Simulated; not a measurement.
# Calculated records

Simulated STM of Ni(100)-p(2x2)-Sb, hollow site. The cell holds 17 atoms: 16 Ni and 1 Sb. Its edges and angles: a = 4.978 Å, b = 4.978 Å, c = 24.304 Å, α = 90.0°, β = 90.0°, γ = 90.0°. Vacuum lies along c. The calculation used plane-wave DFT, PBE, built-in PAW; Tersoff-Hamann images (and 1 further level or step), with cutoff 420 eV, 12×12×1 k-mesh, Fermi-Dirac occupations, smearing width 0.05 eV, collinear spin, surface Ni(100)-p(2x2)-Sb, hollow site, biases (-0.1, -0.5, -1, 0.1, 0.5, 1) V, heights (2.5, 4) Å, PAW set soft 2, starting moments on Ni, summing to 11.2 μB in one of its runs. The work function is 4.56 eV. The filled states, sample bias -0.1 V, setpoint the mean density at 4 Å are corrugation 0.90 Å, highest over Sb and the filled states, sample bias -0.5 V, setpoint the mean density at 4 Å are corrugation 1.0 Å, highest over Sb. The filled states, sample bias -1 V, setpoint the mean density at 4 Å are corrugation 1.1 Å, highest over Sb, the empty states, sample bias +0.1 V, setpoint the mean density at 4 Å are corrugation 0.81 Å, highest over Sb and the empty states, sample bias +0.5 V, setpoint the mean density at 4 Å are corrugation 0.86 Å, highest over Sb. The empty states, sample bias +1 V, setpoint the mean density at 4 Å are corrugation 0.94 Å, highest over Sb. It took 4 runs, 30 min in all on 4 threads of Arm Neoverse V1, shared host (the runs of this entry). The bright spots lie over Sb in the filled states and over Sb in the empty states, with corrugations from 0.81 to 1.1 Å. Between 3 and 5 Å the density falls as exp(−2κz) with κ from 1.11 to 1.23 Å⁻¹, so the current drops by a factor of 9.1 to 12 per ångström. The run is spin-polarised, with a total moment of 9.63 μB a cell (absolute 11.08). The program's warnings: moment headroom below auto and xc potential rough in thin density. Windows of 0.1 eV or less hold few states of the mesh, so their images are sensitive to sampling. The in-plane cell was held at the value typed in, not relaxed. Spin-orbit coupling is left out, which matters for the bands of elements this heavy.

[Hosts, paths, dates, database ids (printed as entryN), source tags and the programs' standing remarks are cut or masked in the printed files.]
